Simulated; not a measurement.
# Simulated STM of Pb(111)-(√3×√3)R30°-Ce surface alloy, part 3 of 3

What would an STM show on Pb(111)-(√3×√3)R30°-Ce surface alloy at several biases?

Plane-wave DFT, r2SCAN, built-in PAW (the session's first sound run).

So far, work function, upper face (eV): step 2 (relaxing the slab) 3.17; step 3 (images and spectra) 3.13.

**4. A changed input**

Level of this step: plane-wave DFT, r2SCAN, built-in PAW; Tersoff-Hamann images.

A run with a changed input: it repeats the earlier run that gave the images with kpoints.mp_grid.grid from [12, 12, 1] to [3, 3, 1]; its output block differs too.

Input file input.yaml:

```yaml
crystal:
  lattice:
    - [6.0624871134, 0.0, 0.0]
    - [3.0312435567, 5.2502678503, 0.0]
    - [0.0, 0.0, 26.8016514975]
  atoms:
    - { symbol: Pb, position: [0.0, 0.0, 0.3171446357] }
    - { symbol: Pb, position: [0.3333333333, 0.3333333333, 0.3171446357] }
    - { symbol: Pb, position: [0.6666666667, 0.6666666667, 0.3171446357] }
    - { symbol: Pb, position: [1.7e-09, 0.6666666667, 0.4237755212] }
    - { symbol: Pb, position: [0.3333333317, 1.7e-09, 0.4237755212] }
    - { symbol: Pb, position: [0.6666666667, 0.3333333317, 0.4237755212] }
    - { symbol: Pb, position: [0.0076835159, 0.3256570047, 0.5366488922] }
    - { symbol: Pb, position: [0.3256570047, 0.6666594794, 0.5366488922] }
    - { symbol: Pb, position: [0.6666594794, 0.0076835159, 0.5366488922] }
    - { symbol: Pb, position: [0.0, 0.0, 0.6394222654] }
    - { symbol: Pb, position: [0.3333333333, 0.3333333333, 0.6394264053] }
    - { symbol: Ce, position: [0.6666666667, 0.6666666667, 0.6358005928] }
kpoints:
  mp_grid: { grid: [3, 3, 1] }
hamiltonian:
  xc: r2scan
scf:
  occupations: { method: fermi_dirac, width: 0.05 }
  convergence: { dr2_threshold: 1.0e-09 }
  n_extra_bands: 25
efield:
  axis: 3
  dipole_correction: true
  ramp_position: 0.97
  ramp_width: 0.06
output:
  band_densities: [{ e_range: [-0.7, 0] }, { e_range: [0, 0.7] }]
  write_potential: true
  write_density: true
  volumetric_format: npy
```

Command:

```
> dft run input.yaml --threads 8 --pin off --max-ram 12288MiB --backend cpu --events-out ev --progress --plain --runs-dir out
```

Numbers of over 12 decimals in the logs are rounded to 6 here.

The log of the run:

```text
[...]
Crystal: 12 atoms, lattice volume = 853.088 Å³
Basis set: ecut = 500 eV, 21649 PW (Γ), exchange–correlation on 180×180×800 points (64 copies of the dense FFT grid, shifted against one another)
Bands: 108, of which v1, the nominal top of the filled ones, is band 83 counted from 1 (82 counted from 0)
Symmetry: 6 space group operations
[...]
k-points: 3 of 9 (time reversal used)
[...]
SCF iter   1: F=—  HF=-137719.119926 eV  |F-HF|=—  |Δ(HF+E_count)|=         —  Δρ=1.04e-2  dr2=7.63e0  dr2_τ=3.52e-2  ethr=3.10e-3  p=0.000 e·Å  D=1.74e-9 V/Å  ΔV_dip=-0.00 eV  dr2_dipole=1.48e0  V_vac-E_F(+/−)=5.37/5.37 eV  ⟨swp⟩=6.7  Hψ=1273  notcnv=0  defer=6
[...]
SCF iter  16: F=-137718.555103 eV  HF=-137718.555103 eV  |F-HF|=2.04e-10  |Δ(HF+E_count)|=  1.46e-10  Δρ=1.70e-7  dr2=3.97e-10  dr2_τ=3.02e-12  ethr=1.00e-12  p=0.131 e·Å  D=2.79e-2 V/Å  ΔV_dip=-0.75 eV  dr2_dipole=2.60e-11  V_vac-E_F(+/−)=2.99/3.74 eV  ⟨swp⟩=12.0  Hψ=1683  notcnv=0
SCF 1 converged in 16 iterations: F = -137718.555103 eV  dr2 = 3.97e-10
[...]
SCF converged after 16 iterations
Free energy (F): -137718.555103 eV
[...]
Internal energy: -137718.439463 eV  (E = F + TS)
E sigma→0 (E₀):  -137718.497283 eV
Entropy (-TS):   -0.115640 eV (-9.637 meV/atom)
Fermi energy:    2.896217 eV
Dipole field:    D = 0.027861 V/Å  (p = 0.131347 e·Å, saw-weighted, corrected)
Work function:   Φ+ = 2.9945 eV   Φ− = 3.7412 eV
[...]
--- Band table (eV) ---
  k-point 0: bands = [... 79 lower, 1.2820, 1.6920, 1.7840, 1.7840, 1.8249, 2.3938, 2.3938, 3.0630, ... 21 higher]
  k-point 1: bands = [... 79 lower, 2.0206, 2.2282, 2.7144, 2.9529, 3.0429, 3.1283, 3.2799, 3.3142, ... 21 higher]
  k-point 2: bands = [... 79 lower, 2.1759, 2.3000, 2.3000, 2.8857, 2.8857, 2.8990, 3.0592, 3.2456, ... 21 higher]
--- Band densities, each state counted as filled ---
  window                                       electrons  max residual (eV)  cut levels
  e_range: [-0.7, 0]                            4.888889             2.3e-6           0
  e_range: [0, 0.7]                            17.555556             4.7e-5           0
```

Elapsed: 40 s, on 8 threads of Arm Neoverse N1, shared host; peak memory 3 GiB; 4.9 min of CPU time.

```
                                    quantity  this run  earlier run  difference
              work function, upper face (eV)     2.994        3.131       -0.14
              work function, lower face (eV)     3.741        3.793      -0.052
               dipole along the normal (e·Å)    0.1313       0.1165       0.015
              decay constant at -0.7 V (Å⁻¹)     1.055        1.045       0.010
corrugation at -0.7 V, setpoint from 3 Å (Å)     1.396       0.1884         1.2
              decay constant at +0.7 V (Å⁻¹)    0.8120       0.8494      -0.037
corrugation at +0.7 V, setpoint from 3 Å (Å)    0.5827       0.4734        0.11
```

What moves beyond 0.01 in its unit (for the dipole 0.5 % and 5e-5 e·Å, for corrugations under 0.1 Å a tenth of their size): corrugation at -0.7 V, setpoint from 3 Å (+1.21 Å), dipole along the normal (+0.0148 e·Å), work function, upper face (-0.136 eV), corrugation at +0.7 V, setpoint from 3 Å (+0.109 Å) and work function, lower face (-0.0518 eV), among others.

The change shows in the results, which are not taken further.

**5. A changed input**

An input spoilt on purpose, to show how the run answers: it repeats the earlier run that gave the images with efield.axis from 3 to 1, and scf.max_iter set to 50; its output block differs too.

input.yaml: that of step 4 with these lines changed.

```diff
@@ -19,3 +19,3 @@
 kpoints:
-  mp_grid: { grid: [3, 3, 1] }
+  mp_grid: { grid: [12, 12, 1] }
 hamiltonian:
@@ -26,4 +26,5 @@
   n_extra_bands: 25
+  max_iter: 50
 efield:
-  axis: 3
+  axis: 1
   dipole_correction: true
```

The log of the run:

```text
scf.n_extra_bands = 25 over 83 filled bands (N_el = 166.0): the run solves 108 bands
Engine: dft, aarch64-unknown-linux-gnu
Pseudopotentials: kind: paw
Pseudopotential: Pb, paw, valence charge 14, recommended cutoff 500 eV (meta_gga), Pb.paw
Pseudopotential: Ce, paw, valence charge 12, recommended cutoff 500 eV (meta_gga), Ce.paw
Functional definition: r2SCAN
  parameter k0 = 0.174
  parameter k1 = 0.065
  parameter a1 = 4.9479
  exchange = r2scan_x(k0 = k0, k1 = k1, a1 = a1)
  correlation = r2scan_c
Crystal: 12 atoms, lattice volume = 853.088 Å³
Basis set: ecut = 500 eV, 21649 PW (Γ), exchange–correlation on 180×180×800 points (64 copies of the dense FFT grid, shifted against one another)
Bands: 108, of which v1, the nominal top of the filled ones, is band 83 counted from 1 (82 counted from 0)
Symmetry: 1 space group operations
k-points: 74 of 144 (time reversal used)
Non-local potential: Pb, projectors of the file, l = 0: 2, l = 1: 2, l = 2: 2, l = 3: 2
Non-local potential: Ce, projectors of the file, l = 0: 3, l = 1: 2, l = 2: 2, l = 3: 3
PAW form: soft (Blöchl's): semilocal exchange-correlation on the pseudo side does not see the compensation charge
PAW frozen core: Pb, regenerated for the run's functional (the file was generated under x = pbe(κ = 0.804, μ = 0.219515), c = pbe(β = 0.066725))
PAW frozen core: Ce, regenerated for the run's functional (the file was generated under x = pbe(κ = 0.804, μ = 0.219515), c = pbe(β = 0.066725))
PAW one-centre angular grid: Pb, 590 points (default); XC on 160 Gauss nodes
PAW one-centre angular grid: Ce, 2702 points (default); XC on 160 Gauss nodes
Initial density: superposition of atomic densities (neutral atoms: chi_scale 0, normalization atom)
Initial wavefunctions: pseudopotential atomic-orbital guess
Functional: x = r2scan, c = r2scan; τ floored in thin density (d = 2e-4 eV/Å³)
Error: efield: ion 0 (Pb) at fractional coordinate 0.0000 along the field axis lies inside the sawtooth ramp with 2 of the planes that the density is read on at each end, [0.9256, 0.0744] — the ramp must sit in vacuum (an ion there feels the fictitious reversed slope); set or move the ramp (efield.ramp_position / ramp_width) or move the geometry
```

Elapsed: 2.2 s, on 8 threads; peak memory 3.4 GiB.

The program refused the input before any cycle.

The program's message: “Error: efield: ion 0 (Pb) at fractional coordinate 0.0000 along the field axis lies inside the sawtooth ramp with 2 of the planes that the density is read on at each end, [0.9256, 0.0744] — the ramp m …”

The fault put into the input: the field along an axis without vacuum.

**6. Outcome**

* work function: 3.13 eV
* filled states, sample bias -0.2 V, setpoint the mean density at 3 Å: corrugation 0.33 Å, highest over Ce
* filled states, sample bias -0.2 V, setpoint the mean density at 5 Å: corrugation 0.19 Å, highest over Ce
* filled states, sample bias -0.7 V, setpoint the mean density at 3 Å: corrugation 0.19 Å, highest over Pb
* filled states, sample bias -0.7 V, setpoint the mean density at 5 Å: corrugation 0.049 Å, highest over Pb
* filled states, sample bias -1.5 V, setpoint the mean density at 3 Å: corrugation 0.57 Å, highest over Pb
* filled states, sample bias -1.5 V, setpoint the mean density at 5 Å: corrugation 0.27 Å, highest over Pb
* empty states, sample bias +0.2 V, setpoint the mean density at 3 Å: corrugation 0.27 Å, highest over Pb
* empty states, sample bias +0.2 V, setpoint the mean density at 5 Å: corrugation 0.22 Å, highest over Pb
* empty states, sample bias +0.7 V, setpoint the mean density at 3 Å: corrugation 0.47 Å, highest over Ce
* empty states, sample bias +0.7 V, setpoint the mean density at 5 Å: corrugation 0.19 Å, highest over Ce
* empty states, sample bias +1.5 V, setpoint the mean density at 3 Å: corrugation 0.64 Å, highest over Ce
* empty states, sample bias +1.5 V, setpoint the mean density at 5 Å: corrugation 0.33 Å, highest over Ce

What this shows: The bright spots lie over Ce or, by bias and height, over Pb in the filled states and over Pb or, by bias and height, over Ce in the empty states, with corrugations from 0.049 to 0.64 Å. Between 3 and 5 Å the density falls as exp(−2κz) with κ from 0.79 to 1.07 Å⁻¹, so the current drops by a factor of 4.8 to 8.6 per ångström. The Tersoff-Hamann model takes an s-wave tip and leaves out forces between tip and sample. The in-plane cell was held at the value typed in, not relaxed. The main runs have no spin polarisation; a magnetic state could lie lower and would change these results. Spin-orbit coupling is left out, which matters for the bands of elements this heavy.

[Logs are printed without paths, hosts, clocks, repeated set-up lines and the standing remarks that a program may print on its own settings, such as how far it seeks lower states.]

[Hosts, paths, dates, database ids (printed as entryN), source tags and the programs' standing remarks are cut or masked in the printed files.]
